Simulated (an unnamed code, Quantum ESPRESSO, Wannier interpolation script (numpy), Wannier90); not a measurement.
# honeycomb sheet of HgS: topological class of the filled bands

Do the filled bands of honeycomb sheet of HgS carry a topological index?

Method: PBE, plane waves, spinors with spin–orbit coupling, in the unnamed code.

## Step 1: Set-up

The cell holds 2 atoms: 1 Hg and 1 S. Its edges and angles: a = 3.971 Å, b = 3.971 Å, c = 13.600 Å, α = 90.0°, β = 90.0°, γ = 120.0°. own sheet built from covalent radii, 13 A of vacuum; start for a relaxation. Vacuum lies along c.

 

## Step 2: Coarse relaxation

The built sheet is only a guess, so atoms and in-plane cell are relaxed first, cheaply: no spin–orbit coupling and a coarse mesh. The height of the cell is held.

File input.yaml:

```yaml
crystal:
  lattice:
    - [3.971234, 0.0, 0.0]
    - [-1.985617, 3.43919, 0.0]
    - [0.0, 0.0, 13.6]
  atoms:
    - { symbol: Hg, position: [0.33333333, 0.66666667, 0.52205882] }
    - { symbol: S, position: [0.66666667, 0.33333333, 0.47794118] }
kpoints:
  mp_grid: { grid: [5, 5, 1] }
scf:
  occupations: { method: fermi_dirac, width: 0.05 }
  max_iter: 100
hamiltonian:
  xc: pbe
relax:
  adjacent_minimum: "off"
  f_tol: 0.05
  max_steps: 40
  cell: { fix: [c, alpha, beta] }
```

Launch:

```
dft run input.yaml --threads 4 --pin off --max-ram 10240MiB --backend cpu --events-out ev --progress --plain --runs-dir out
```

Numbers of over 12 decimals in the logs are rounded to 6 here.

The program printed:

```text
Engine: dft, aarch64-unknown-linux-gnu
Pseudopotentials: kind: paw
Pseudopotential: Hg, paw, valence charge 20, recommended cutoff 420 eV (normal), Hg.paw
Pseudopotential: S, paw, valence charge 6, recommended cutoff 420 eV (normal), S.paw
Functional definition: PBE
  parameter kappa = 0.804
  parameter beta = 0.066725
  exchange = pbe_x(kappa = kappa, mu = beta*pi^2/3)
[...]
P = ⅓ Tr σ = 0.0111 GPa (0.111 kbar)
--- Relaxed structure (3 steps of the walk, 3 accepted, 1 SCFs on fresh bases) ---
  F+E_penalty+E_count = -14715.49988933 eV   max|allowed force component| = 3.083e-2 eV/Å   (the final SCF, on the basis selected at the relaxed cell)
  cell:  # Å, volume = 213.9458 Å³
    - [4.262036, 0, 0]
    - [-2.131018, 3.691031, 0]
    - [0, 0, 13.6]
  atoms:
    - { symbol: Hg, position: [0.333333, 0.666667, 0.510367] }
    - { symbol: S, position: [0.666667, 0.333333, 0.489633] }
[key lines of the parts left out:]
SCF converged after 7 iterations
Free energy (F): -14715.499889 eV
Fermi energy:    -2.246442 eV
```

Elapsed: 1.9 s, on 4 threads of Arm Neoverse V2, shared host; peak memory 0.42 GiB; 6 s of CPU time.

The steps of the relaxation:

```
step  energy less that of the first step (eV)  largest force component (eV/Å)  pressure (GPa)  volume (Å³)
   1                                   0.0000                          0.1691            2.70       185.75
   2                                  -0.2691                          0.0999            0.60       204.29
   3                                  -0.3065                          0.0308            0.01       213.95
  4*                                  -0.3079                          0.0308            0.01       213.95
```

Relaxation steps marked * repeat the geometry before them on a plane-wave basis chosen anew for their cell, so energy and pressure can jump there.

Forces are held to the 6 operations that the run works with; a distortion that breaks them can't arise in this run.

```
cell as run  before  after  change
      a (Å)   3.971  4.262  +7.3 %
      b (Å)   3.971  4.262  +7.3 %
```

The atoms that moved most (Å, along periodic axes as changes of fractional coordinates times the final cell, across vacuum about the mean position):

```
atom     dx     dy      dz  length
 Hg1  0.000  0.000  -0.159   0.159
  S2  0.000  0.000   0.159   0.159
```

Final coordinates:

```cif
data_structure
_symmetry_space_group_name_H-M 'P 1'
_symmetry_Int_Tables_number 1
_cell_length_a 4.2620
_cell_length_b 4.2620
_cell_length_c 13.6000
_cell_angle_alpha 90.000
_cell_angle_beta 90.000
_cell_angle_gamma 120.000
_cell_volume 213.95
loop_
_atom_site_label
_atom_site_type_symbol
_atom_site_fract_x
_atom_site_fract_y
_atom_site_fract_z
_atom_site_occupancy
Hg1 Hg 0.33333 0.66667 0.51037 1
S2 S 0.66667 0.33333 0.48963 1
```

## Step 3: Relaxation

A finer mesh and a tighter force limit carry the relaxation on; a new start also renews the basis for the changed cell.

File input.yaml:

```yaml
crystal:
  lattice:
    - [4.2620355959, 0.0, 0.0]
    - [-2.1310177979, 3.6910310979, 0.0]
    - [0.0, 0.0, 13.6]
  atoms:
    - { symbol: Hg, position: [0.3333333333, 0.6666666667, 0.5103667998] }
    - { symbol: S, position: [0.6666666667, 0.3333333333, 0.4896332002] }
kpoints:
  mp_grid: { grid: [7, 7, 1] }
scf:
  occupations: { method: fermi_dirac, width: 0.05 }
  max_iter: 100
hamiltonian:
  xc: pbe
relax:
  adjacent_minimum: "off"
  f_tol: 0.01
  max_steps: 60
  cell: { fix: [c, alpha, beta] }
```

The program printed:

```text
[...]
Crystal: 2 atoms, lattice volume = 213.946 Å³
Basis set: ecut = 420 eV, 4167 PW (Γ), exchange–correlation on 60×60×192 points (8 copies of the dense FFT grid, shifted against one another)
Bands: 17, of which v1, the nominal top of the filled ones, is band 13 counted from 1 (12 counted from 0)
Symmetry: 6 space group operations
[...]
k-points: 8 of 49 (time reversal used)
[...]
-0.000000      -0.008122      -0.000000
       -0.000000      -0.000000      -0.000063
  P = ⅓ Tr σ = -0.0054 GPa (-0.054 kbar)
--- Relaxed structure (6 steps of the walk, 6 accepted, 1 SCFs on fresh bases) ---
[...]
cell:  # Å, volume = 215.8088 Å³
    - [4.280552, -2.899302136423857e-11, 0]
    - [-2.140276, 3.707067, 0]
    - [0, 0, 13.6]
  atoms:
    - { symbol: Hg, position: [0.333333, 0.666667, 0.501724] }
    - { symbol: S, position: [0.666667, 0.333333, 0.498276] }
[key lines of the parts left out:]
SCF converged after 6 iterations
Free energy (F): -14715.527252 eV
Fermi energy:    -2.409034 eV
```

Wall time 4 s (4 threads); peak memory 0.44 GiB.

Step by step:

```
step  energy less that of the first step (eV)  largest force component (eV/Å)  pressure (GPa)  volume (Å³)
   1                                   0.0000                          0.0479           -0.01       213.95
   2                                  -0.0010                          0.0366            0.00       214.19
   3                                  -0.0028                          0.0142           -0.01       215.13
   4                                  -0.0034                          0.0039           -0.01       215.68
   5                                  -0.0035                          0.0020            0.00       215.67
   6                                  -0.0035                          0.0009           -0.01       215.81
  7*                                  -0.0036                          0.0009           -0.01       215.81
```

Relaxation steps marked * repeat the geometry before them on a plane-wave basis chosen anew for their cell, so energy and pressure can jump there.

The run keeps the 6 symmetry operations that it works with, so distortions that break them were not tested.

```
cell as run  before  after  change
      a (Å)   4.262  4.281  +0.4 %
      b (Å)   4.262  4.281  +0.4 %
```

The atoms that moved most (Å, along periodic axes as changes of fractional coordinates times the final cell, across vacuum about the mean position):

```
atom     dx     dy      dz  length
 Hg1  0.000  0.000  -0.118   0.118
  S2  0.000  0.000   0.118   0.118
```

Final coordinates:

```cif
data_structure
_symmetry_space_group_name_H-M 'P 1'
_symmetry_Int_Tables_number 1
_cell_length_a 4.2806
_cell_length_b 4.2806
_cell_length_c 13.6000
_cell_angle_alpha 90.000
_cell_angle_beta 90.000
_cell_angle_gamma 120.000
_cell_volume 215.81
loop_
_atom_site_label
_atom_site_type_symbol
_atom_site_fract_x
_atom_site_fract_y
_atom_site_fract_z
_atom_site_occupancy
Hg1 Hg 0.33333 0.66667 0.50172 1
S2 S 0.66667 0.33333 0.49828 1
```

## Step 4: SCF on spinors, the unnamed code

Spin–orbit coupling can change the order of the bands, so the run uses two-component states.

File input.yaml:

```yaml
crystal:
  lattice:
    - [4.2805524826, 0.0, 0.0]
    - [-2.1402762413, 3.7070671922, 0.0]
    - [0.0, 0.0, 13.6]
  atoms:
    - { symbol: Hg, position: [0.3333333333, 0.6666666667, 0.5017240957] }
    - { symbol: S, position: [0.6666666667, 0.3333333333, 0.4982759043] }
kpoints:
  mp_grid: { grid: [6, 6, 1] }
  band_path:
    path:
      - [0.0, 0.0, 0.0]
      - [0.5, 0.0, 0.0]
      - [0.3333333333, 0.3333333333, 0.0]
      - [0.0, 0.0, 0.0]
    npoints: 15
scf:
  occupations: { method: fermi_dirac, width: 0.05 }
  n_extra_bands: 4
  max_iter: 120
hamiltonian:
  xc: pbe
magnetization:
  noncollinear: true
  spin_orbit: true
output:
  write_bands: true
  eigenvalues: true
checkpoint:
  write: ck
```

The program printed:

```text
[...]
non-collinear run that drives no moment, with spin-orbit: no starting moment large enough to seed its density (crystal.atoms[].spin), no starting occupations that ask for one, no magnetisation constraint and no magnetic field, so the semilocal B_xc is pinned to zero
Crystal: 2 atoms, lattice volume = 215.809 Å³
Basis set: ecut = 420 eV, 4191 PW (Γ)
[...]
--- Band table (eV; the first three rows and the last of 7) ---
  k-point 0: bands = [... 22 lower, -2.5107, -2.5107, -2.4958, -2.4958, -2.3935, -2.3935, 2.3754, 2.3754]
  k-point 1: bands = [... 22 lower, -3.9225, -3.9106, -2.9378, -2.9341, -0.8334, -0.8326, 2.3411, 2.3571]
  k-point 2: bands = [... 22 lower, -3.8217, -3.8157, -3.3600, -3.3578, 0.0935, 0.0987, 2.0593, 2.0738]
  k-point 6: bands = [... 22 lower, -5.5974, -5.3314, -2.9330, -2.8560, 1.5497, 1.5968, 1.8504, 1.9264]
[key lines of the parts left out:]
SCF converged after 8 iterations
Magnetization: |M| = 0.0000 μB,  M = (+0.0000, +0.0000, +0.0000) μB
Free energy (F): -14756.166747 eV
Fermi energy:    -2.424900 eV
```

The job ended after 8.3 s (4 threads; peak memory 0.79 GiB; 32 s of CPU time).

This step gave:

- Fermi energy: -2.425 eV
- gap, the smaller of mesh and path: 0.05 eV

The run, held to time reversal, converged; its Fermi energy lies at -2.42 eV on this program's zero.

## Step 5: Topological invariants

The run restarts from the converged density, follows the filled states over planes of the zone, and reads parities where the symmetry of the state allows it.

input.yaml, the sections that differ from step 4:

```yaml
kpoints:
  mp_grid: { grid: [6, 6, 1] }
checkpoint:
  read: ck
output:
  topological_invariants: true
# crystal, scf, hamiltonian, magnetization: as in step 4
```

The program printed:

```text
[...]
Crystal: 2 atoms, lattice volume = 215.809 Å³
Basis set: ecut = 420 eV, 4191 PW (Γ)
Bands: 30, of which v1, the nominal top of the filled ones, is band 26 counted from 1 (25 counted from 0)
Symmetry: 6 space group operations + 6 with time reversal
[...]
k-points: 7 of 36 (time reversal used)
[...]
--- Topological invariants of the lowest 26 bands, as many as the electrons (of this functional, at the state reached) ---
  two sampled axes: the sheet's index is ν = 1
  bands 26 and 27 are separated throughout the plane, as estimated from the states at the SCF's k-points
  smallest direct gap kept (no minimum is searched for): 0.0837 eV, known to 3.4e-4 eV, at k = (0.0026, 0.0026, 0.0000) in reciprocal vectors
  plane       ν
  k3 = 0      1
[key lines of the parts left out:]
Converged-ψ floor refinement (derivative, response, wavefunction or occupation consumer): ⟨swp⟩=6.1  Hψ=1385  notcnv=0
SCF converged after 3 iterations
Magnetization: |M| = 0.0000 μB,  M = (+0.0000, +0.0000, +0.0000) μB
Free energy (F): -14756.166747 eV
Fermi energy:    -2.424903 eV
```

It took 7.6 s on 4 threads; peak memory 0.84 GiB.

Planes of the zone:

```
normal   place  result
    b3  centre   ν = 1
```

The Z₂ index is 1: the filled bands are those of a quantum spin Hall system, with protected edge states across the direct gap.

## Step 6: Results

```json
{
 "direct gap between filled and empty bands": "open",
 "Z₂ index of the sheet": "1"
}
```

The Z₂ index is 1: the filled bands are those of a quantum spin Hall system, with protected edge states across the direct gap. Semilocal functionals can invert narrow gaps falsely.

[Logs and program files are shortened in this print: banners, set-up blocks, solver, clock and traceback lines can be left out without a mark of their own.]

[Logs are printed without paths, hosts, clocks, repeated set-up lines and the standing remarks that a program may print on its own settings, such as how far it seeks lower states.]

[Hosts, paths, dates, database ids (printed as entryN), source tags and the programs' standing remarks are cut or masked in the printed files.]

[Where a cell is said to come from a database of computed structures, the database is the Materials Project.]

[Lattice constants of own cells that a recipe calls measured were typed without a cited source.]

[This study's Quantum ESPRESSO runs used version 7.5.]
